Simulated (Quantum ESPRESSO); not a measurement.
# Carriers in Cu3TeBr (invented, antiperovskite type), part 2 of 7

Wanted: the gap, valleys, effective masses and constant-relaxation-time transport of Cu3TeBr (invented, antiperovskite type).

Quantum ESPRESSO 7.5; DFT PBE, scalar-relativistic, plane waves, SG15 norm-conserving pseudopotentials.

So far, gap on the ground-state mesh (eV): step 2 (a first look on a coarse mesh) 0.301.

## Step 3: Relaxation

Band edges move by tens of meV for each per cent of volume, so cell and ions are relaxed before anything is read from the bands.

File relax.in:

```
 &control
    calculation='vc-relax',
    prefix='x',
    outdir='./tmp',
    pseudo_dir='./pseudo',
    tprnfor=.true.,
    tstress=.true.,
    forc_conv_thr=2.0d-05,
    etot_conv_thr=1.0d-07,
    nstep=40,
 /
 &system
    ibrav=0,
    nat=5,
    ntyp=3,
    ecutwfc=80.0,
    occupations='fixed',
    nbnd=42,
 /
 &electrons
    conv_thr=1.0d-11,
    mixing_beta=0.7,
    electron_maxstep=100,
 /
 &ions
 /
 &cell
    press_conv_thr=0.1,
 /
ATOMIC_SPECIES
 Br     79.9040  Br.upf
 Te    127.6000  Te.upf
 Cu     63.5460  Cu.upf
CELL_PARAMETERS angstrom
     5.960000000    0.000000000    0.000000000
     0.000000000    5.960000000    0.000000000
     0.000000000    0.000000000    5.960000000
ATOMIC_POSITIONS crystal
 Br     0.000000000   0.000000000   0.000000000
 Te     0.500000000   0.500000000   0.500000000
 Cu     0.500000000   0.500000000   0.000000000
 Cu     0.500000000   0.000000000   0.500000000
 Cu     0.000000000   0.500000000   0.500000000
K_POINTS automatic
 6 6 6 0 0 0
```

Launch:

```
> OMP_NUM_THREADS=1 mpirun -n 4 pw.x -nk 4 -in relax.in > relax.out
```

The program printed:

```text
[banner, memory and clock lines left out]
Program PWSCF v.7.5

     Message from routine setup:
     using ibrav=0 with symmetry is DISCOURAGED, use correct ibrav instead

     G-vector sticks info

     bravais-lattice index     =            0
     lattice parameter (alat)  =      11.2628  a.u.
     unit-cell volume          =    1428.6814 (a.u.)^3
     number of atoms/cell      =            5
     number of atomic types    =            3
     number of electrons       =        80.00
     number of Kohn-Sham states=           42
     kinetic-energy cutoff     =      80.0000  Ry
     charge density cutoff     =     320.0000  Ry
     scf convergence threshold =      1.0E-11
     mixing beta               =       0.7000
     number of iterations used =            8  plain     mixing
     energy convergence thresh.=      1.0E-07
     force convergence thresh. =      2.0E-05
     press convergence thresh. =      1.0E-01
     Exchange-correlation= PBE
                           (   1   4   3   4   0   0   0)
     nstep                     =           40

     celldm(1)=  11.262768  celldm(2)=   0.000000  celldm(3)=   0.000000
     celldm(4)=   0.000000  celldm(5)=   0.000000  celldm(6)=   0.000000

     crystal axes: (cart. coord. in units of alat)
               a(1) = (   1.000000   0.000000   0.000000 )
               a(2) = (   0.000000   1.000000   0.000000 )
               a(3) = (   0.000000   0.000000   1.000000 )

     reciprocal axes: (cart. coord. in units 2 pi/alat)
               b(1) = (  1.000000  0.000000  0.000000 )
               b(2) = (  0.000000  1.000000  0.000000 )
               b(3) = (  0.000000  0.000000  1.000000 )

     PseudoPot. # 1 for Br read from file:
     ./pseudo/Br.upf
     Pseudo is Norm-conserving, Zval =  7.0
     Using radial grid of  602 points,  6 beta functions with:
                l(1) =   0
                l(2) =   0
                l(3) =   1
                l(4) =   1
                l(5) =   2
                l(6) =   2

     PseudoPot. # 2 for Te read from file:
     ./pseudo/Te.upf
     Pseudo is Norm-conserving, Zval = 16.0
     Using radial grid of  602 points,  6 beta functions with:
                l(1) =   0
                l(2) =   0
                l(3) =   1
                l(4) =   1
                l(5) =   2
                l(6) =   2

     PseudoPot. # 3 for Cu read from file:
     ./pseudo/Cu.upf
     Pseudo is Norm-conserving, Zval = 19.0
     Using radial grid of  602 points,  6 beta functions with:
                l(1) =   0
                l(2) =   0
                l(3) =   1
                l(4) =   1
[...]
atomic species   valence    mass     pseudopotential
     Br                7.00    79.90400     Br( 1.00)
     Te               16.00   127.60000     Te( 1.00)
     Cu               19.00    63.54600     Cu( 1.00)

     48 Sym. Ops., with inversion, found

   Cartesian axes

     site n.     atom                  positions (alat units)
         1        Br     tau(   1) = (   0.0000000   0.0000000   0.0000000  )
         2        Te     tau(   2) = (   0.5000000   0.5000000   0.5000000  )
         3        Cu     tau(   3) = (   0.5000000   0.5000000   0.0000000  )
         4        Cu     tau(   4) = (   0.5000000   0.0000000   0.5000000  )
         5        Cu     tau(   5) = (   0.0000000   0.5000000   0.5000000  )

     number of k points=    20
                       cart. coord. in units 2pi/alat
        k(    1) = (   0.0000000   0.0000000   0.0000000), wk =   0.0092593
        k(    2) = (   0.0000000   0.0000000   0.1666667), wk =   0.0555556
        k(    3) = (   0.0000000   0.0000000   0.3333333), wk =   0.0555556
        k(    4) = (   0.0000000   0.0000000  -0.5000000), wk =   0.0277778
        k(    5) = (   0.0000000   0.1666667   0.1666667), wk =   0.1111111
        k(    6) = (   0.0000000   0.1666667   0.3333333), wk =   0.2222222
        k(    7) = (   0.0000000   0.1666667  -0.5000000), wk =   0.1111111
        k(    8) = (   0.0000000   0.3333333   0.3333333), wk =   0.1111111
        k(    9) = (   0.0000000   0.3333333  -0.5000000), wk =   0.1111111
        k(   10) = (   0.0000000  -0.5000000  -0.5000000), wk =   0.0277778
        k(   11) = (   0.1666667   0.1666667   0.1666667), wk =   0.0740741
        k(   12) = (   0.1666667   0.1666667   0.3333333), wk =   0.2222222
        k(   13) = (   0.1666667   0.1666667  -0.5000000), wk =   0.1111111
        k(   14) = (   0.1666667   0.3333333   0.3333333), wk =   0.2222222
        k(   15) = (   0.1666667   0.3333333  -0.5000000), wk =   0.2222222
        k(   16) = (   0.1666667  -0.5000000  -0.5000000), wk =   0.0555556
[...]
Dense  grid:   138217 G-vectors     FFT dimensions: (  72,  72,  72)

     Initial potential from superposition of free atoms

     starting charge      79.8714, renormalised to      80.0000
     Starting wfcs are random

     per-process dynamical memory:   158.6 Mb

     Self-consistent Calculation

     iteration #  1     ecut=    80.00 Ry     beta= 0.70
     Davidson diagonalization with overlap
     ethr =  1.00E-02,  avg # of iterations = 18.6

     Threshold (ethr) on eigenvalues was too large:
     Diagonalizing with lowered threshold

     Davidson diagonalization with overlap
     ethr =  2.82E-04,  avg # of iterations =  8.1

     total energy              =   -1296.70156196 Ry
     estimated scf accuracy    <       0.70302418 Ry

     iteration #  2     ecut=    80.00 Ry     beta= 0.70
     Davidson diagonalization with overlap
     ethr =  8.79E-04,  avg # of iterations =  3.6

     total energy              =   -1296.63556303 Ry
     estimated scf accuracy    <       1.68751782 Ry

     iteration #  3     ecut=    80.00 Ry     beta= 0.70
     Davidson diagonalization with overlap
     ethr =  8.79E-04,  avg # of iterations =  3.0

     total energy              =   -1297.02762076 Ry
     estimated scf accuracy    <       0.02513510 Ry

     iteration #  4     ecut=    80.00 Ry     beta= 0.70
     Davidson diagonalization with overlap
     ethr =  3.14E-05,  avg # of iterations =  4.3

     total energy              =   -1297.05275743 Ry
     estimated scf accuracy    <       0.02250061 Ry

     iteration #  5     ecut=    80.00 Ry     beta= 0.70
     Davidson diagonalization with overlap
     ethr =  2.81E-05,  avg # of iterations =  2.1

     total energy              =   -1297.05587375 Ry
     estimated scf accuracy    <       0.00083632 Ry

     iteration #  6     ecut=    80.00 Ry     beta= 0.70
     Davidson diagonalization with overlap
     ethr =  1.05E-06,  avg # of iterations =  5.0

[...]
site n.     atom                  positions (alat units)
         1        Br     tau(   1) = (   0.0000000   0.0000000   0.0000000  )
         2        Te     tau(   2) = (   0.4166321   0.4166321   0.4166321  )
         3        Cu     tau(   3) = (   0.4166321   0.4166321   0.0000000  )
         4        Cu     tau(   4) = (   0.4166321   0.0000000   0.4166321  )
         5        Cu     tau(   5) = (   0.0000000   0.4166321   0.4166321  )

     number of k points=    20
                       cart. coord. in units 2pi/alat
[...]
k(   13) = (   0.2000166   0.2000166  -0.6000498), wk =   0.1111111
        k(   14) = (   0.2000166   0.4000332   0.4000332), wk =   0.2222222
        k(   15) = (   0.2000166   0.4000332  -0.6000498), wk =   0.2222222
        k(   16) = (   0.2000166  -0.6000498  -0.6000498), wk =   0.0555556
        k(   17) = (   0.4000332   0.4000332   0.4000332), wk =   0.0740741
        k(   18) = (   0.4000332   0.4000332  -0.6000498), wk =   0.1111111
        k(   19) = (   0.4000332  -0.6000498  -0.6000498), wk =   0.0555556
        k(   20) = (  -0.6000498  -0.6000498  -0.6000498), wk =   0.0092593

     Dense  grid:    79885 G-vectors     FFT dimensions: (  54,  54,  54)

     Initial potential from superposition of free atoms

     starting charge      79.8714, renormalised to      80.0000
     Starting wfcs are random

     per-process dynamical memory:    99.0 Mb

     Self-consistent Calculation

[...]
c_bands:  2 eigenvalues not converged
     c_bands:  3 eigenvalues not converged
[...]
total energy              =   -1297.28117052 Ry
[...]
iteration #  8     ecut=    80.00 Ry     beta= 0.70
     Davidson diagonalization with overlap
     ethr =  5.75E-10,  avg # of iterations =  4.1

     total energy              =   -1297.28117064 Ry
     estimated scf accuracy    <       0.00000002 Ry

     iteration #  9     ecut=    80.00 Ry     beta= 0.70
     Davidson diagonalization with overlap
     ethr =  2.84E-11,  avg # of iterations =  4.2

     total energy              =   -1297.28117065 Ry
     estimated scf accuracy    <          4.5E-09 Ry

     iteration # 10     ecut=    80.00 Ry     beta= 0.70
     Davidson diagonalization with overlap
     ethr =  5.67E-12,  avg # of iterations =  3.6

     total energy              =   -1297.28117065 Ry
     estimated scf accuracy    <          1.2E-09 Ry

     iteration # 11     ecut=    80.00 Ry     beta= 0.70
     Davidson diagonalization with overlap
     ethr =  1.47E-12,  avg # of iterations =  2.0

     total energy              =   -1297.28117065 Ry
     estimated scf accuracy    <          6.7E-11 Ry

     iteration # 12     ecut=    80.00 Ry     beta= 0.70
     Davidson diagonalization with overlap
     ethr =  1.00E-13,  avg # of iterations =  4.2

     total energy              =   -1297.28117065 Ry
     estimated scf accuracy    <          1.4E-11 Ry

     iteration # 13     ecut=    80.00 Ry     beta= 0.70
     Davidson diagonalization with overlap
     ethr =  1.00E-13,  avg # of iterations =  1.1

     total energy              =   -1297.28117065 Ry
     estimated scf accuracy    <          2.4E-12 Ry

     iteration # 14     ecut=    80.00 Ry     beta= 0.70
     Davidson diagonalization with overlap
     ethr =  1.00E-13,  avg # of iterations =  1.0

     total energy              =   -1297.28117065 Ry
     estimated scf accuracy    <          1.3E-13 Ry

     iteration # 15     ecut=    80.00 Ry     beta= 0.70
     Davidson diagonalization with overlap
     ethr =  1.00E-13,  avg # of iterations =  1.0

     End of self-consistent calculation

[...]
k = 0.0000 0.0000 0.4000 ( 10019 PWs)   bands (ev):

[...]
k = 0.0000 0.0000-0.6000 ( 10026 PWs)   bands (ev):

[...]
k = 0.0000 0.2000 0.2000 (  9993 PWs)   bands (ev):

[...]
k = 0.0000 0.2000 0.4000 ( 10015 PWs)   bands (ev):

[...]
k = 0.0000 0.2000-0.6000 ( 10004 PWs)   bands (ev):

[...]
k = 0.0000 0.4000 0.4000 ( 10007 PWs)   bands (ev):

[...]
k = 0.0000 0.4000-0.6000 (  9998 PWs)   bands (ev):

[...]
k = 0.0000-0.6000-0.6000 (  9972 PWs)   bands (ev):

[...]
k = 0.2000 0.2000 0.2000 (  9987 PWs)   bands (ev):

[...]
k = 0.2000 0.2000 0.4000 (  9973 PWs)   bands (ev):

[...]
k = 0.2000 0.2000-0.6000 ( 10016 PWs)   bands (ev):

  -103.9297-103.9297-103.9297 -61.5152 -61.5146 -61.5145 -61.2610 -61.2609
[...]
9.6969  10.2056

          k = 0.2000 0.4000 0.4000 (  9975 PWs)   bands (ev):

  -103.9297-103.9297-103.9297 -61.5153 -61.5146 -61.5145 -61.2611 -61.2609
[...]
9.7432  10.4692

          k = 0.2000 0.4000-0.6000 (  9986 PWs)   bands (ev):

  -103.9297-103.9297-103.9297 -61.5154 -61.5146 -61.5144 -61.2611 -61.2610
[...]
9.6854  10.0860

          k = 0.2000-0.6000-0.6000 (  9952 PWs)   bands (ev):

  -103.9297-103.9297-103.9297 -61.5155 -61.5146 -61.5144 -61.2612 -61.2610
[...]
9.6170   9.7297

          k = 0.4000 0.4000 0.4000 (  9961 PWs)   bands (ev):

  -103.9297-103.9297-103.9297 -61.5155 -61.5145 -61.5145 -61.2611 -61.2611
[...]
10.5527  11.2979

          k = 0.4000 0.4000-0.6000 (  9994 PWs)   bands (ev):

  -103.9297-103.9297-103.9297 -61.5156 -61.5145 -61.5144 -61.2611 -61.2611
[...]
10.5598  11.2177

          k = 0.4000-0.6000-0.6000 (  9952 PWs)   bands (ev):

  -103.9297-103.9297-103.9297 -61.5157 -61.5145 -61.5144 -61.2612 -61.2611
   -61.2611 -61.2604 -61.2604 -61.2603 -29.6883 -29.6876 -29.6468 -29.6468
   -29.6468  -6.0268  -4.2550   2.1391   2.1391   2.4907   5.0136   5.0136
     5.1414   5.5604   5.5768   5.5768   5.6592   5.6592   5.6734   5.9300
     6.0851   6.1026   6.1128   6.1128   6.1532   6.6720   6.8199   6.8199
    10.6930  11.2640

          k =-0.6000-0.6000-0.6000 (  9952 PWs)   bands (ev):

  -103.9297-103.9297-103.9297 -61.5158 -61.5144 -61.5144 -61.2612 -61.2612
   -61.2612 -61.2603 -61.2603 -61.2603 -29.6876 -29.6876 -29.6468 -29.6468
   -29.6468  -6.0220  -4.1928   2.1664   2.1664   2.1664   5.0905   5.0905
     5.0905   5.5350   5.5350   5.5350   5.6556   5.6556   5.6556   5.8589
     6.1006   6.1006   6.1046   6.1046   6.1046   6.6838   6.6838   6.6838
    11.1956  11.1956

     highest occupied, lowest unoccupied level (ev):     7.2406    8.5661

!    total energy              =   -1297.28117065 Ry
     estimated scf accuracy    <          3.3E-14 Ry

     The total energy is the sum of the following terms:
     one-electron contribution =   -1088.76635795 Ry
     hartree contribution      =     561.38844765 Ry
     xc contribution           =    -128.51101105 Ry
     ewald contribution        =    -641.39224929 Ry

     convergence has been achieved in  15 iterations

     Forces acting on atoms (cartesian axes, Ry/au):

     atom    1 type  1   force =     0.00000000    0.00000000    0.00000000
     atom    2 type  2   force =     0.00000000    0.00000000    0.00000000
     atom    3 type  3   force =     0.00000000    0.00000000    0.00000000
     atom    4 type  3   force =     0.00000000    0.00000000    0.00000000
     atom    5 type  3   force =     0.00000000    0.00000000    0.00000000

     Total force =     0.000000     Total SCF correction =     0.000000

     Computing stress (Cartesian axis) and pressure

          total   stress  (Ry/bohr**3)                   (kbar)     P=       -0.08
  -0.00000055   0.00000000   0.00000000           -0.08        0.00        0.00
   0.00000000  -0.00000055   0.00000000            0.00       -0.08        0.00
   0.00000000   0.00000000  -0.00000055            0.00        0.00       -0.08

     XML data file, charge density, pseudopotentials, collected wavefunctions
```

The job ended after 17 min (4 MPI ranks of Arm Neoverse V2, shared host; peak memory 0.28 GiB; 67 min of CPU time).

Step by step:

```csv
step,energy less that of the first step (eV),largest force (eV/Å),volume (Å³)
1,0.0000,0.0000,211.71
2,-0.2570,0.0000,205.10
3,-0.6396,0.0000,195.45
4,-1.2031,0.0000,181.55
5,-1.9898,0.0000,161.97
6,-2.8489,0.0000,135.31
7,-2.8538,0.0000,112.05
8,-3.0019,0.0000,123.21
9,-3.0024,0.0000,122.32
10,-3.0024,0.0000,122.49
11,-3.0024,0.0000,122.49
12,-2.9858,0.0000,122.49
```

```csv
cell as run,before,after,change
a (Å),5.960,4.966,-16.7 %
b (Å),5.960,4.966,-16.7 %
c (Å),5.960,4.966,-16.7 %
volume (Å³/atom),42.34,24.50,-42.1 %
```

Final coordinates:

```cif
data_structure
_symmetry_space_group_name_H-M 'P 1'
_symmetry_Int_Tables_number 1
_cell_length_a 4.9663
_cell_length_b 4.9663
_cell_length_c 4.9663
_cell_angle_alpha 90.000
_cell_angle_beta 90.000
_cell_angle_gamma 90.000
_cell_volume 122.49
loop_
_atom_site_label
_atom_site_type_symbol
_atom_site_fract_x
_atom_site_fract_y
_atom_site_fract_z
_atom_site_occupancy
Br1 Br 0.00000 0.00000 0.00000 1
Te2 Te 0.50000 0.50000 0.50000 1
Cu3 Cu 0.50000 0.50000 0.00000 1
Cu4 Cu 0.50000 0.00000 0.50000 1
Cu5 Cu 0.00000 0.50000 0.50000 1
```

Numbers from this step:

* free energy: -17650.4095 eV
* energy per atom: -3530.0819 eV
* volume per atom: 24.50 Å³
* pressure: -0.008 GPa
* gap on the ground-state mesh: 1.326 eV

The cell shrank by 42.1 % in volume.

[end of part 2 of 7]

[Launcher and loader lines and one remark on files are left out of these logs.]

[Logs are printed without paths, hosts, clocks, repeated set-up lines and the standing remarks that a program may print on its own settings, such as how far it seeks lower states.]

[Hosts, paths, dates, database ids (printed as entryN), source tags and the programs' standing remarks are cut or masked in the printed files.]
